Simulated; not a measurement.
Records of electronic-structure calculations.

```xyz
18
Lattice="3.576 0.000 0.000 -1.788 3.097 0.000 0.000 0.000 43.892" Properties=species:S:1:pos:R:3 subject="6-layer 1T-PtS2 (AA) in a perpendicular field" method="plane-wave DFT, PBE-D3(BJ), built-in PAW (and 1 further level or step)" program="unnamed code" settings_of_one_run="cutoff 420 eV, 18×18×1 k-mesh, Fermi-Dirac occupations, smearing width 0.02585 eV, 6 layers, stack 6-layer 1T-PtS2 (AA), PAW set soft 2" cost="6 runs, 25 min in all on 4 threads of Arm Neoverse V1, shared host (the runs of this entry)" notes="The program’s warnings: xc potential rough in thin density. Semilocal functionals give gaps that are too small, and excitons are not included. Spin-orbit coupling is left out, which matters for the bands of elements this heavy." gap_without_field="0.213 eV" ionisation_energy_upper_face="5.16 eV" electron_affinity_upper_face="4.95 eV" equivalent_conductor_thickness_atoms_held="26.6 Å"
S     1.788    1.032    9.000
Pt    0.000    0.000   10.233
S     0.000    2.064   11.434
S     1.788    1.032   13.718
Pt    0.000    0.000   14.929
S     0.000    2.064   16.139
S     1.788    1.032   18.398
Pt    0.000    0.000   19.609
S     0.000    2.064   20.819
S     1.788    1.032   23.073
Pt    0.000    0.000   24.284
S     0.000    2.064   25.494
S     1.788    1.032   27.753
Pt    0.000    0.000   28.963
S     0.000    2.064   30.174
S     1.788    1.032   32.458
Pt    0.000    0.000   33.659
S     0.000    2.064   34.892
```

[Logs are printed without paths, hosts, clocks, repeated set-up lines and the standing remarks that a program may print on its own settings, such as how far it seeks lower states.]

[Hosts, paths, dates, database ids (printed as entryN), source tags and the programs' standing remarks are cut or masked in the printed files.]

[Maps of the electrostatic potential energy from the program leave out the sawtooth potential of an applied field or a dipole correction, so their vacuum need not be flat; planar profiles and work functions include it.]
